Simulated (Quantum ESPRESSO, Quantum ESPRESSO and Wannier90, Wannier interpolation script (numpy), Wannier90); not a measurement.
**2H MoBr2 monolayer: anisotropy of the anomalous Hall effect**

Aim: see how the Hall vector of 2H MoBr2 monolayer follows the direction of the moments.

Method: PBE with U = 1 eV on Mo, plane waves, spinors with spin–orbit coupling; Wannier interpolation, in Quantum ESPRESSO and Wannier90.

### 1. The starting structure

The cell holds 3 atoms: 1 Mo and 2 Br. Cell: a = 3.491 Å, b = 3.491 Å, c = 16.550 Å, α = 90.0°, β = 90.0°, γ = 120.0°. own sheet built from covalent radii, 13 A of vacuum; start for a relaxation. Vacuum lies along c.

 

### 2. Coarse relaxation

The built sheet is only a guess, so atoms and in-plane cell are relaxed first, cheaply: no spin–orbit coupling and a coarse mesh. The height of the cell is held.

File relax.in:

```
&control
  calculation = 'vc-relax', prefix = 'w', outdir = './tmp', pseudo_dir = './pseudo', forc_conv_thr = 2e-03, etot_conv_thr = 1e-5, nstep = 45
/
&system
  ibrav = 0, nat = 3, ntyp = 2
  ecutwfc = 72
  occupations = 'smearing', smearing = 'fd', degauss = 0.003675
  nspin = 2
  starting_magnetization(1) = 0.214
/
&electrons
  conv_thr = 1e-09, mixing_beta = 0.4, electron_maxstep = 100
/
&ions
/
&cell
  cell_dofree = '2Dxy', press_conv_thr = 2.0
/
CELL_PARAMETERS angstrom
 3.4907600000 0.0000000000 0.0000000000
 -1.7453800000 3.0230870000 0.0000000000
 0.0000000000 0.0000000000 16.5500000000
ATOMIC_SPECIES
 Mo 1.0 Mo.upf
 Br 1.0 Br.upf
ATOMIC_POSITIONS crystal
 Mo 0.0000000000 0.0000000000 0.5000000000
 Br 0.3333333300 0.6666666700 0.6072145300
 Br 0.3333333300 0.6666666700 0.3927854700
K_POINTS automatic
 5 5 1 0 0 0
HUBBARD ortho-atomic
 U Mo-4d 1.0
```

The run is started by

```
$ OMP_NUM_THREADS=1 mpirun -n 4 pw.x -nk 4 -in relax.in > relax.out
```

The log of the run:

```text
[excerpt: banner, timings and solver notes left out]
Program PWSCF v.7.5 starts
     bravais-lattice index     =            0
     lattice parameter (alat)  =       6.5966  a.u.
     unit-cell volume          =    1178.5967 (a.u.)^3
     number of atoms/cell      =            3
     number of atomic types    =            2
     number of electrons       =        28.00
     number of Kohn-Sham states=           18
[...]
Called by h_psi:
                                        0.00s GPU  (    1435 calls)
     General routines
     Parallel routines
     Hubbard U routines
=------------------------------------------------------------------------------=
   JOB DONE.
=------------------------------------------------------------------------------=
=------------------------------------------------------------------------------=
   JOB DONE.
=------------------------------------------------------------------------------=
[key lines of the parts left out:]
!    total energy              =    -203.40126378 Ry
total magnetization       =     2.00 Bohr mag/cell
the Fermi energy is     1.5061 ev
convergence has been achieved in  19 iterations
```

The job ended after 3.3 min (4 MPI ranks of Arm Neoverse V1, shared host; 13 min of CPU time).

Over 10 geometries the lattice constant goes from 3.491 to 3.544 Å and the thickness between the outer atoms from 3.55 to 3.45 Å; the total force ends at 0.0067 eV/Å.

### 3. Relaxation

A finer mesh and a tighter force limit carry the relaxation on; a new start also renews the basis for the changed cell.

File relax.in:

```
&control
  calculation = 'vc-relax', prefix = 'w', outdir = './tmp', pseudo_dir = './pseudo', forc_conv_thr = 4e-04, etot_conv_thr = 1e-5, nstep = 45
/
&system
  ibrav = 0, nat = 3, ntyp = 2
  ecutwfc = 72
  occupations = 'smearing', smearing = 'fd', degauss = 0.003675
  nspin = 2
  starting_magnetization(1) = 0.214
/
&electrons
  conv_thr = 1e-09, mixing_beta = 0.4, electron_maxstep = 100
/
&ions
/
&cell
  cell_dofree = '2Dxy', press_conv_thr = 0.5
/
CELL_PARAMETERS angstrom
 3.5437571937 0.0000000000 0.0000000000
 -1.7718785968 3.0689837546 0.0000000000
 0.0000000000 0.0000000000 16.5500000000
ATOMIC_SPECIES
 Mo 1.0 Mo.upf
 Br 1.0 Br.upf
ATOMIC_POSITIONS crystal
 Mo -0.0000000000 -0.0000000000 0.5000000000
 Br 0.3333333333 0.6666666667 0.6042960893
 Br 0.3333333333 0.6666666667 0.3957039107
K_POINTS automatic
 7 7 1 0 0 0
HUBBARD ortho-atomic
 U Mo-4d 1.0
```

The log of the run:

```text
[excerpt: banner, timings and solver notes left out]
[banner, memory and clock lines left out]
     bravais-lattice index     =            0
     lattice parameter (alat)  =       6.6967  a.u.
     unit-cell volume          =    1214.6556 (a.u.)^3
     number of atoms/cell      =            3
     number of atomic types    =            2
     number of electrons       =        28.00
[...]
total   stress  (Ry/bohr**3)                   (kbar)     P=        0.16
   0.00000313  -0.00000000   0.00000000            0.46       -0.00        0.00
  -0.00000000   0.00000313  -0.00000000           -0.00        0.46       -0.00
   0.00000000   0.00000000  -0.00000303            0.00        0.00       -0.45
     XML data file, charge density, pseudopotentials, collected wavefunctions
                                        0.00s GPU  (     673 calls)
     Hubbard U routines
     Hubbard U routines
[key lines of the parts left out:]
!    total energy              =    -203.40143252 Ry
total magnetization       =     2.00 Bohr mag/cell
the Fermi energy is     1.4837 ev
convergence has been achieved in  15 iterations
```

The job ended after 1.7 min (4 MPI ranks; 6.8 min of CPU time).

Over 3 geometries the lattice constant goes from 3.544 to 3.545 Å and the thickness between the outer atoms from 3.45 to 3.45 Å; the total force ends at 0.002 eV/Å.

### 4. The state with spin–orbit coupling, Quantum ESPRESSO

Anomalous and spin Hall currents need spin–orbit coupling here, so the states are spinors from the start. The run fixes the density and the energy scale for the windows of the Wannier step. With the coupling on, the direction of the moments lowers the symmetry and decides which components may be finite.

Starting order: parallel moments, majority spin along (0.00, 0.00, 1.00).

File scf.in:

```
&control
  calculation = 'scf', prefix = 'w', outdir = './tmp', pseudo_dir = './pseudo'
/
&system
  ibrav = 0, nat = 3, ntyp = 2
  ecutwfc = 68
  occupations = 'smearing', smearing = 'gauss', degauss = 0.009996
  nbnd = 39
  noncolin = .true., lspinorb = .true.
  starting_magnetization(1) = 0.214, angle1(1) = 0.0000, angle2(1) = 0.0000
/
&electrons
  conv_thr = 1e-09, mixing_beta = 0.4, mixing_mode = 'TF', electron_maxstep = 100
/
CELL_PARAMETERS angstrom
 3.54451542 0.00000000 0.00000000
 -1.77225771 3.06964040 0.00000000
 0.00000000 0.00000000 16.55000000
ATOMIC_SPECIES
 Mo 1.0 Mo.upf
 Br 1.0 Br.upf
ATOMIC_POSITIONS crystal
 Mo 0.00000000 0.00000000 0.50000000
 Br 0.33333333 0.66666667 0.60430917
 Br 0.33333333 0.66666667 0.39569083
K_POINTS automatic
 7 7 1 0 0 0
HUBBARD ortho-atomic
 U Mo-4d 1.0
```

The run is started by

```
$ OMP_NUM_THREADS=1 mpirun -n 4 pw.x -nk 4 -in scf.in > scf.out
```

The log of the run:

```text
[excerpt: banner, timings and solver notes left out]
[banner, memory and clock lines left out]
     bravais-lattice index     =            0
     lattice parameter (alat)  =       6.6982  a.u.
     unit-cell volume          =    1215.1754 (a.u.)^3
     number of atoms/cell      =            3
     number of atomic types    =            2
     number of electrons       =        28.00
[...]
Note: The following floating-point exceptions are signalling: IEEE_UNDERFLOW_FLAG
Note: The following floating-point exceptions are signalling: IEEE_UNDERFLOW_FLAG
Note: The following floating-point exceptions are signalling: IEEE_UNDERFLOW_FLAG
Note: The following floating-point exceptions are signalling: IEEE_UNDERFLOW_FLAG
Note: The following floating-point exceptions are signalling: IEEE_UNDERFLOW_FLAG
Note: The following floating-point exceptions are signalling: IEEE_UNDERFLOW_FLAG
[key lines of the parts left out:]
total magnetization       =     0.00    -0.00     2.00 Bohr mag/cell
!    total energy              =    -203.39876047 Ry
the Fermi energy is     1.4787 ev
convergence has been achieved in  22 iterations
```

Run time: 2.8 min. Hardware: 4 MPI ranks.

Read from the output:

```yaml
fermi_energy: 1.479 eV
magnetization: 0, 0, 2 μB
absolute_magnetization: 2.04 μB
```

The run ends ferromagnetic, in the typed pattern.

### 5. States on the Wannier mesh

This interface needs every point of a uniform mesh, without symmetry, and many empty states for the outer window.

File nscf.in:

```
&control
  calculation = 'nscf', prefix = 'w', outdir = './tmp', pseudo_dir = './pseudo', verbosity = 'low'
/
&system
  ibrav = 0, nat = 3, ntyp = 2
  ecutwfc = 68
  occupations = 'smearing', smearing = 'gauss', degauss = 0.009996
  nbnd = 102
  noncolin = .true., lspinorb = .true.
  starting_magnetization(1) = 0.214, angle1(1) = 0.0000, angle2(1) = 0.0000
  nosym = .true., noinv = .true.
/
&electrons
  conv_thr = 1e-09, mixing_beta = 0.4, mixing_mode = 'TF', electron_maxstep = 100, diago_full_acc = .true.
/
CELL_PARAMETERS angstrom
 3.54451542 0.00000000 0.00000000
 -1.77225771 3.06964040 0.00000000
 0.00000000 0.00000000 16.55000000
ATOMIC_SPECIES
 Mo 1.0 Mo.upf
 Br 1.0 Br.upf
ATOMIC_POSITIONS crystal
 Mo 0.00000000 0.00000000 0.50000000
 Br 0.33333333 0.66666667 0.60430917
 Br 0.33333333 0.66666667 0.39569083
K_POINTS crystal
25
 0.0000000000 0.0000000000 0.0000000000 0.04000000
 0.0000000000 0.2000000000 0.0000000000 0.04000000
 0.0000000000 0.4000000000 0.0000000000 0.04000000
 ... (the rest of the uniform mesh)
HUBBARD ortho-atomic
 U Mo-4d 1.0
```

The run is started by

```
$ OMP_NUM_THREADS=1 mpirun -n 4 pw.x -nk 4 -in nscf.in > nscf.out
```

The log of the run:

```text
[excerpt: banner, timings and solver notes left out]
[banner, memory and clock lines left out]
     bravais-lattice index     =            0
     lattice parameter (alat)  =       6.6982  a.u.
     unit-cell volume          =    1215.1754 (a.u.)^3
     number of atoms/cell      =            3
     number of atomic types    =            2
     number of electrons       =        28.00
     number of Kohn-Sham states=          102
     kinetic-energy cutoff     =      68.0000  Ry
     charge density cutoff     =     272.0000  Ry
[...]
Hubbard U routines
Note: The following floating-point exceptions are signalling: IEEE_UNDERFLOW_FLAG
Note: The following floating-point exceptions are signalling: IEEE_UNDERFLOW_FLAG
Note: The following floating-point exceptions are signalling: IEEE_UNDERFLOW_FLAG
Note: The following floating-point exceptions are signalling: IEEE_UNDERFLOW_FLAG
Note: The following floating-point exceptions are signalling: IEEE_UNDERFLOW_FLAG
Note: The following floating-point exceptions are signalling: IEEE_UNDERFLOW_FLAG
Note: The following floating-point exceptions are signalling: IEEE_UNDERFLOW_FLAG
[key lines of the parts left out:]
the Fermi energy is     1.5062 ev
```

Elapsed: 9.1 min, on 4 MPI ranks; 36 min of CPU time.

### 6. The interface to Wannier90

Overlaps between neighbouring points give spreads and the position operator; the spin matrices serve the spin current.

File pw2wan.in:

```
&inputpp
  outdir = './tmp', prefix = 'w', seedname = 'w'
  write_mmn = .true., write_amn = .true., write_spn = .true., spn_formatted = .true.
/
```

The run is started by

```
$ OMP_NUM_THREADS=1 mpirun -n 4 pw2wannier90.x -in pw2wan.in > pw2wannier90.out
```

The log of the run:

```text
[excerpt: banner, timings and solver notes left out]
[banner, memory and clock lines left out]
     Reading nscf_save data
     ./tmp/w.save/
     IMPORTANT: XC functional enforced from input :
     Exchange-correlation= PBE
                           (   1   4   3   4   0   0   0)
     Any further DFT definition will be discarded
     Please, verify this is what you really want
     Reading collected, re-writing distributed wavefunctions
      Spin CASE ( non-collinear )
  Wannier mode is: standalone
  -----------------
  *** Reading nnkp
  -----------------
[...]
0.000000    0.000000    2.334593  2  1  1    1.000000
[... cut ...]
  *** Compute  A projections
  Number of local k points =       25
  AMN calculated
  ---------------
  *** Compute  M
  ---------------
  Number of local k points =       25
  MMN calculated
  ------------------
  *** Compute  Spin
  ------------------
  Number of local k points =       25
  SPIN calculated
  *** Orbital terms are not computed
  *** SHC terms are not computed
  ----------------
  *** Write bands
  ----------------
  *** Plot info is not printed
  *** Parity info is not printed
  ------------
  *** Stop pp
  ------------
     Internal routines:
     Internal routines:
```

Run time: 55 s. Hardware: 4 MPI ranks; 3.7 min of CPU time.

### 7. Wannier90

The subspace is chosen for smoothness across the zone with the frozen states kept; with no localisation steps the functions are the projections of the trial orbitals on that subspace.

File w.win:

```
num_wann = 28
num_bands = 94
exclude_bands = 1-8
dis_win_max = 20.34
dis_froz_max = 3.45
dis_num_iter = 40
dis_conv_tol = 1e-7
dis_mix_ratio = 0.8
num_iter = 0
conv_tol = 1e-6
conv_window = 4
num_print_cycles = 50
guiding_centres = true
spinors = true
spn_formatted = true
write_u_matrices = true
begin projections
f=0.000000,0.000000,0.500000:s;d
f=0.333333,0.666667,0.604309:s;p
f=0.333333,0.666667,0.395691:s;p
end projections
begin unit_cell_cart
ang
 3.54451542 0.00000000 0.00000000
 -1.77225771 3.06964040 0.00000000
 0.00000000 0.00000000 16.55000000
end unit_cell_cart
begin atoms_frac
Mo 0.00000000 0.00000000 0.50000000
Br 0.33333333 0.66666667 0.60430917
Br 0.33333333 0.66666667 0.39569083
end atoms_frac
mp_grid = 5 5 1
begin kpoints
 0.0000000000 0.0000000000 0.0000000000
 0.0000000000 0.2000000000 0.0000000000
 0.0000000000 0.4000000000 0.0000000000
 ... (the rest of the uniform mesh)
end kpoints
```

The run is started by

```
$ OMP_NUM_THREADS=1 mpirun -n 4 wannier90.x w > wannier90.out
```

The log of the run:

```text
[excerpt: banners, tables of k-points and intermediate centres left out]
                                    SYSTEM
                                    ------
                              Lattice Vectors (Ang)
                    a_1     3.544515   0.000000   0.000000
                    a_2    -1.772258   3.069640   0.000000
                    a_3     0.000000   0.000000  16.550000
                   Unit Cell Volume:     180.07042  (Ang^3)
                        Reciprocal-Space Vectors (Ang^-1)
                    b_1     1.772650   1.023440  -0.000000
[...]
 All done: wannier90 exiting
```

Wannier90's subspace iteration was stopped at its cap, which is common practice; the check of the interpolation is the first test of the model.

Numbers from this step:

```
gauge-invariant spread : 34.50 Å²
diagonal spread        : 0.05331 Å²
off-diagonal spread    : 9.131 Å²
total spread           : 43.69 Å²
```

Interpolated by postw90 (geninterp) along a path through the zone, the model misses the run's bands near the Fermi energy by 20 meV r.m.s. (95 meV at most).

[end of part 1 of 2]

[Logs and program files are shortened in this print: banners, set-up blocks, solver, clock and traceback lines can be left out without a mark of their own.]

[Logs are printed without paths, hosts, clocks, repeated set-up lines and the standing remarks that a program may print on its own settings, such as how far it seeks lower states.]

[Hosts, paths, dates, database ids (printed as entryN), source tags and the programs' standing remarks are cut or masked in the printed files.]

[Where a cell is said to come from a database of computed structures, the database is the Materials Project.]

[Lattice constants of own cells that a recipe calls measured were typed without a cited source.]
